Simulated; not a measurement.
# Hf/AlN/ZrN: conductance against the thickness of the layer, part 2 of 7

Aim: the conductance of Hf/AlN/ZrN junctions as the barrier thickens. The lower electrode is Hf hcp(0001), the upper one ZrN rock salt(111); the barrier is AlN zinc blende(111) (whole bilayers). In the first transport cell, after relaxation, the nearest pair of electrode and barrier is Hf–N at 2.48 Å, at a slant, at the lower face and Zr–Al at 3.27 Å, at a slant, at the upper one. All share a net of side 3.111 Å, which strains the lower electrode by -2.8 %, the upper one by -4.4 % and the barrier by +0.0 %, against typed lattice constants near PBE's. The first steps treat the bulk electrodes alone.

PBE DFT, plane waves, PAW files (the session's first sound run).

So far: The structure; Layer spacing of the electrode, 2 atoms, electrode Hf hcp(0001); The strained electrode, 6 atoms, electrode ZrN rock salt(111).

**4. Relaxation**

System of this step: Hf/AlN/ZrN. The cell holds 14 atoms: 4 Hf, 5 N, 3 Al and 2 Zr. Cell: a = 3.111 Å, b = 3.111 Å, c = 37.712 Å, α = 90.0°, β = 90.0°, γ = 120.0°. Vacuum lies along c.

Tunnelling depends exponentially on distance, so the interfaces are relaxed first. A short slab in vacuum serves: only the barrier and the layers next to it are taken over, and later cells can add or drop layers in the barrier's middle. The dipole correction removes the field that unlike faces would set up across the vacuum.

input.yaml

```yaml
crystal:
  lattice:
    - [3.111, 0.0, 0.0]
    - [-1.5555, 2.6942050312, 0.0]
    - [0.0, 0.0, 37.7124288603]
  atoms:
    - { symbol: Hf, position: [0.33333333, 0.66666667, 0.2121316564] }
    - { symbol: Hf, position: [0.0, 0.0, 0.2803892222] }
    - { symbol: Hf, position: [0.33333333, 0.66666667, 0.3486467879] }
    - { symbol: Hf, position: [0.0, 0.0, 0.4169043537] }
    - { symbol: "N", position: [0.33333333, 0.66666667, 0.4633951445] }
    - { symbol: Al, position: [0.66666667, 0.33333333, 0.4802363788] }
    - { symbol: "N", position: [0.66666667, 0.33333333, 0.5307600819] }
    - { symbol: Al, position: [0.0, 0.0, 0.5476013162] }
    - { symbol: "N", position: [0.0, 0.0, 0.5981250193] }
    - { symbol: Al, position: [0.33333333, 0.66666667, 0.6149662536] }
    - { symbol: Zr, position: [0.66666667, 0.33333333, 0.6790132029] }
    - { symbol: "N", position: [0.0, 0.0, 0.7152982498] }
    - { symbol: Zr, position: [0.33333333, 0.66666667, 0.7515832967] }
    - { symbol: "N", position: [0.66666667, 0.33333333, 0.7878683436] }
kpoints:
  mp_grid: { grid: [8, 8, 1] }
scf:
  occupations: { method: fermi_dirac, width: 0.1 }
  max_iter: 150
hamiltonian:
  xc: pbe
efield:
  axis: 3
  dipole_correction: true
relax:
  f_tol: 0.04
  max_steps: 60
output:
  forces: true
```

Command:

```
$ dft run input.yaml --threads 4 --pin off --max-ram 12288MiB --backend cpu --events-out ev --progress --plain --runs-dir out
```

Numbers of over 12 decimals in the logs are rounded to 6 here.

The program printed:

```text
[...]
Crystal: 14 atoms, lattice volume = 316.093 Å³
Basis set: ecut = 420 eV, 6115 PW (Γ), exchange–correlation on 48×48×512 points (8 copies of the dense FFT grid, shifted against one another)
Bands: 98, of which v1, the nominal top of the filled ones, is band 81 counted from 1 (80 counted from 0)
Symmetry: 6 space group operations
[...]
k-points: 10 of 64 (time reversal used)
[...]
SCF iter   1: F=—  HF=-74795.379738 eV  |F-HF|=—  |Δ(HF+E_count)|=         —  Δρ=2.18e-2  dr2=1.09e2  ethr=1.77e-3  p=-0.099 e·Å  D=-5.65e-2 V/Å  ΔV_dip=2.13 eV  dr2_dipole=1.43e2  V_vac-E_F(+/−)=7.00/4.89 eV  ⟨swp⟩=7.9  Hψ=4179  notcnv=0  defer=2
efield: sawtooth ramp at fractional position 0.9500 (placed from the atoms, in the widest stretch of the axis that holds none; the zero of the levels goes with the place), width 0.1000; the density the first Hamiltonian is built on has a dipole p = -0.099 e·Å; the dipole correction subtracts the counter field D = -5.65e-2 V/Å, which shifts the + side's vacuum level by +2.13 eV against the − side's; the planar-averaged density in the ramp window peaks in size at 1.2e-4 e/Å³
[...]
SCF iter   2: F=—  HF=-74821.938036 eV  |F-HF|=—  |Δ(HF+E_count)|=    2.66e1  Δρ=1.16e-1  dr2=2.10e3  ethr=1.77e-3  p=-0.522 e·Å  D=-2.99e-1 V/Å  ΔV_dip=11.26 eV  dr2_dipole=2.45e3  V_vac-E_F(+/−)=14.65/3.39 eV  ⟨swp⟩=5.5  Hψ=2195  notcnv=0  defer=17  recentre
[...]
SCF iter  16: F=-74794.039019 eV  HF=-74794.039023 eV  |F-HF|=4.14e-6  |Δ(HF+E_count)|=   1.20e-6  Δρ=1.84e-5  dr2=3.15e-6  ethr=9.45e-9  p=-0.172 e·Å  D=-9.87e-2 V/Å  ΔV_dip=3.72 eV  dr2_dipole=1.38e-6  V_vac-E_F(+/−)=8.12/4.40 eV  ⟨swp⟩=2.5  Hψ=3099  notcnv=0
WARN: efield: at this solve's end the planar-averaged density reaches 1.72e-5 e/Å³ inside the ramp window [0.9235, 0.0765] (bound 1e-5 e/Å³); the window's nearer edge stands 5.11 Å from this solve's nearest atom along the axis. Its work functions, free energy, forces, stress, dipole, levels and responses can be off, and this figure does not tell by how much. A short vacuum, a low `basis.ecutwfc` or `basis.ecutrho_ratio` and negative occupations (`scf.occupations.method`) can put density there. See the manual's quickstart, § The vacuum guard
SCF 1 converged in 16 iterations: F = -74794.039019 eV  dr2 = 3.15e-6
[...]
relax step   1: F+E_penalty+E_count = -74794.03901861 eV  Δ(F+E_penalty+E_count) = +0.000e0 eV  max|allowed force component| = 5.043e0 eV/Å  Δτ_max = 0.0000 Å  (16 SCF iters, dr2 threshold 4.00e-5 eV, accepted)
[...]
SCF iter   1: F=—  HF=-74796.056231 eV  |F-HF|=—  |Δ(HF+E_count)|=         —  Δρ=2.27e-2  dr2=8.08e0  ethr=3.10e-3  p=-0.172 e·Å  D=-9.87e-2 V/Å  ΔV_dip=3.72 eV  dr2_dipole=7.86e-1  V_vac-E_F(+/−)=8.09/4.36 eV  ⟨swp⟩=5.6  Hψ=3259  notcnv=0  defer=5
efield: sawtooth ramp at fractional position 0.9500 (handed on by an earlier solve), width 0.1000; the density the first Hamiltonian is built on has a dipole p = -0.172 e·Å; the dipole correction subtracts the counter field D = -9.87e-2 V/Å, which shifts the + side's vacuum level by +3.72 eV against the − side's; the planar-averaged density in the ramp window peaks in size at 1.5e-5 e/Å³
[...]
SCF iter   2: F=—  HF=-74795.584306 eV  |F-HF|=—  |Δ(HF+E_count)|=   4.72e-1  Δρ=1.11e-2  dr2=1.07e0  ethr=3.10e-3  p=-0.107 e·Å  D=-6.14e-2 V/Å  ΔV_dip=2.31 eV  dr2_dipole=4.13e-1  V_vac-E_F(+/−)=6.69/4.37 eV  ⟨swp⟩=2.3  Hψ=1803  notcnv=0  defer=23
[...]
SCF iter  10: F=-74795.487671 eV  HF=-74795.487692 eV  |F-HF|=2.05e-5  |Δ(HF+E_count)|=   1.21e-5  Δρ=4.71e-5  dr2=1.53e-5  ethr=6.17e-8  p=-0.141 e·Å  D=-8.08e-2 V/Å  ΔV_dip=3.05 eV  dr2_dipole=7.19e-6  V_vac-E_F(+/−)=7.47/4.42 eV  ⟨swp⟩=3.3  Hψ=3695  notcnv=0
[...]
SCF 2 converged in 10 iterations: F = -74795.487671 eV  dr2 = 1.53e-5
[...]
relax step   2: F+E_penalty+E_count = -74795.48767142 eV  Δ(F+E_penalty+E_count) = -1.449e0 eV  max|allowed force component| = 2.149e0 eV/Å  Δτ_max = 0.1906 Å  (10 SCF iters, dr2 threshold 1.00e-4 eV, accepted)
SCF iter   1: F=—  HF=-74795.939150 eV  |F-HF|=—  |Δ(HF+E_count)|=         —  Δρ=1.37e-2  dr2=1.68e1  ethr=3.10e-3  p=-0.141 e·Å  D=-8.08e-2 V/Å  ΔV_dip=3.05 eV  dr2_dipole=1.54e1  V_vac-E_F(+/−)=7.39/4.34 eV  ⟨swp⟩=5.2  Hψ=2907  notcnv=0  defer=9
[...]
SCF iter   6: F=-74795.737035 eV  HF=-74795.737099 eV  |F-HF|=6.40e-5  |Δ(HF+E_count)|=   1.72e-5  Δρ=6.16e-5  dr2=6.25e-5  ethr=6.17e-8  p=-0.099 e·Å  D=-5.69e-2 V/Å  ΔV_dip=2.15 eV  dr2_dipole=1.08e-5  V_vac-E_F(+/−)=6.56/4.41 eV  ⟨swp⟩=3.0  Hψ=3959  notcnv=0
[...]
SCF 3 converged in 6 iterations: F = -74795.737035 eV  dr2 = 6.25e-5
relax step   3: F+E_penalty+E_count = -74795.73703453 eV  Δ(F+E_penalty+E_count) = -2.494e-1 eV  max|allowed force component| = 6.291e-1 eV/Å  Δτ_max = 0.1943 Å  (6 SCF iters, dr2 threshold 1.00e-4 eV, accepted)
[...]
relax step   4: F+E_penalty+E_count = -74795.75693607 eV  Δ(F+E_penalty+E_count) = -1.990e-2 eV  max|allowed force component| = 5.517e-1 eV/Å  Δτ_max = 0.1933 Å  (9 SCF iters, dr2 threshold 3.39e-5 eV, accepted)
[...]
relax step   5: F+E_penalty+E_count = -74795.78859931 eV  Δ(F+E_penalty+E_count) = -3.166e-2 eV  max|allowed force component| = 2.383e-1 eV/Å  Δτ_max = 0.1061 Å  (8 SCF iters, dr2 threshold 2.61e-5 eV, accepted)
[...]
relax step   6: F+E_penalty+E_count = -74795.79753179 eV  Δ(F+E_penalty+E_count) = -8.932e-3 eV  max|allowed force component| = 5.724e-2 eV/Å  Δτ_max = 0.0400 Å  (8 SCF iters, dr2 threshold 1.06e-5 eV, accepted)
SCF iter   1: F=—  HF=-74795.797840 eV  |F-HF|=—  |Δ(HF+E_count)|=         —  Δρ=3.68e-4  dr2=5.63e-3  ethr=9.87e-5  p=-0.107 e·Å  D=-6.10e-2 V/Å  ΔV_dip=2.30 eV  dr2_dipole=8.03e-4  V_vac-E_F(+/−)=6.72/4.42 eV  ⟨swp⟩=1.4  Hψ=1221  notcnv=0  defer=18
[...]
SCF iter   8: F=-74795.797827 eV  HF=-74795.797827 eV  |F-HF|=2.99e-8  |Δ(HF+E_count)|=   7.19e-8  Δρ=1.41e-6  dr2=5.69e-8  ethr=6.17e-11  p=-0.106 e·Å  D=-6.09e-2 V/Å  ΔV_dip=2.30 eV  dr2_dipole=1.12e-8  V_vac-E_F(+/−)=6.72/4.42 eV  ⟨swp⟩=3.5  Hψ=3732  notcnv=0
[...]
SCF 7 converged in 8 iterations: F = -74795.797827 eV  dr2 = 5.69e-8
relax step   7: F+E_penalty+E_count = -74795.79782674 eV  Δ(F+E_penalty+E_count) = -2.949e-4 eV  max|allowed force component| = 2.990e-3 eV/Å  Δτ_max = 0.0055 Å  (8 SCF iters, accepted)
SCF converged after 8 iterations
Free energy (F): -74795.797827 eV
[...]
Internal energy: -74795.533549 eV  (E = F + TS)
E sigma→0 (E₀):  -74795.665688 eV
Entropy (-TS):   -0.264278 eV (-18.877 meV/atom)
Fermi energy:    8.067544 eV
Dipole field:    D = -0.060784 V/Å  (p = -0.106181 e·Å, saw-weighted, corrected)
Work function:   Φ+ = 6.7149 eV   Φ− = 4.4224 eV
Levels:          The Fermi level and band energies are counted from a zero that moves with the ramp; work functions are not
Vacuum region:   at the solve's end the planar-averaged density reaches 2.03e-5 e/Å³ inside the ramp window [0.9235, 0.0765] (bound 1e-5 e/Å³)
[...]
--- Forces (eV/Å), atoms counted from 1 ---
  atom   1  Hf     0.00000000     0.00000000     0.00089198
  atom   2  Hf     0.00000000    -0.00000000     0.00035394
  atom   3  Hf     0.00000000     0.00000000     0.00020595
  atom   4  Hf     0.00000000    -0.00000000    -0.00131816
  atom   5  N     -0.00000000    -0.00000000     0.00239867
  atom   6  Al     0.00000000     0.00000000    -0.00268128
  atom   7  N     -0.00000000    -0.00000000    -0.00031681
  atom   8  Al     0.00000000     0.00000000    -0.00298749
  atom   9  N      0.00000000    -0.00000000     0.00027146
  atom  10  Al     0.00000000     0.00000000     0.00294029
  atom  11  Zr     0.00000000    -0.00000000     0.00033043
  atom  12  N     -0.00000000     0.00000000     0.00023202
  atom  13  Zr     0.00000000    -0.00000000     0.00020560
  atom  14  N     -0.00000000     0.00000000    -0.00049089
  max |Σ_I F_I| component: 3.57e-5 eV/Å
--- Relaxed structure (7 steps of the walk, 7 accepted, 0 SCFs on fresh bases) ---
  F+E_penalty+E_count = -74795.79782674 eV   max|allowed force component| = 2.990e-3 eV/Å
  atoms:
    - { symbol: Hf, position: [0.333333, 0.666667, 0.210320] }
    - { symbol: Hf, position: [4.9527867836322375e-17, -8.194503279703236e-17, 0.274838] }
    - { symbol: Hf, position: [0.333333, 0.666667, 0.346022] }
    - { symbol: Hf, position: [5.34658814179823e-17, -8.194503279703236e-17, 0.413887] }
    - { symbol: N, position: [0.333333, 0.666667, 0.459152] }
    - { symbol: Al, position: [0.666667, 0.333333, 0.478587] }
    - { symbol: N, position: [0.666667, 0.333333, 0.527840] }
    - { symbol: Al, position: [5.587382683799553e-17, -8.194503279703236e-17, 0.546134] }
    - { symbol: N, position: [5.414267263159623e-17, -8.194503279703236e-17, 0.595543] }
    - { symbol: Al, position: [0.333333, 0.666667, 0.615300] }
    - { symbol: Zr, position: [0.666667, 0.333333, 0.687678] }
    - { symbol: N, position: [6.4916724513807e-17, -8.194503279703236e-17, 0.719650] }
    - { symbol: Zr, position: [0.333333, 0.666667, 0.764106] }
    - { symbol: N, position: [0.666667, 0.333333, 0.787862] }
```

Elapsed: 2.7 min, on 4 threads of AMD EPYC 7571, shared host; peak memory 1.1 GiB.

Step by step:

```csv
step,energy less that of the first step (eV),largest force component (eV/Å)
1,0.0000,5.0429
2,-1.4487,2.1488
3,-1.6980,0.6291
4,-1.7179,0.5517
5,-1.7496,0.2383
6,-1.7585,0.0572
7,-1.7588,0.0030
```

The run keeps the 6 symmetry operations that it works with, so distortions that break them were not tested.

The atoms that moved most (Å):

```csv
atom,dx,dy,dz,length
Zr13,0.000,0.000,0.472,0.472
Zr11,0.000,0.000,0.327,0.327
Hf2,0.000,0.000,-0.209,0.209
N12,0.000,0.000,0.164,0.164
N5,0.000,0.000,-0.160,0.160
Hf4,0.000,0.000,-0.114,0.114
N7,0.000,0.000,-0.110,0.110
Hf3,0.000,0.000,-0.099,0.099
```

The relaxed structure:

```cif
data_structure
_symmetry_space_group_name_H-M 'P 1'
_symmetry_Int_Tables_number 1
_cell_length_a 3.1110
_cell_length_b 3.1110
_cell_length_c 37.7124
_cell_angle_alpha 90.000
_cell_angle_beta 90.000
_cell_angle_gamma 120.000
_cell_volume 316.09
loop_
_atom_site_label
_atom_site_type_symbol
_atom_site_fract_x
_atom_site_fract_y
_atom_site_fract_z
_atom_site_occupancy
Hf1 Hf 0.33333 0.66667 0.21032 1
Hf2 Hf 0.00000 0.00000 0.27484 1
Hf3 Hf 0.33333 0.66667 0.34602 1
Hf4 Hf 0.00000 0.00000 0.41389 1
N5 N 0.33333 0.66667 0.45915 1
Al6 Al 0.66667 0.33333 0.47859 1
N7 N 0.66667 0.33333 0.52784 1
Al8 Al 0.00000 0.00000 0.54613 1
N9 N 0.00000 0.00000 0.59554 1
Al10 Al 0.33333 0.66667 0.61530 1
Zr11 Zr 0.66667 0.33333 0.68768 1
N12 N 0.00000 0.00000 0.71965 1
Zr13 Zr 0.33333 0.66667 0.76411 1
N14 N 0.66667 0.33333 0.78786 1
```

This step gave:

* free energy: -74795.7978 eV
* Fermi energy: 8.068 eV

The largest force component on a free atom ends at 0.0030 eV/Å. At one or more of this run's solves the program warned of density in the dipole ramp over its bound, where dipole, forces and levels can be off.

(Continued in part 3 of 7.)

[Logs are printed without paths, hosts, clocks, repeated set-up lines and the standing remarks that a program may print on its own settings, such as how far it seeks lower states.]

[Hosts, paths, dates, database ids (printed as entryN), source tags and the programs' standing remarks are cut or masked in the printed files.]
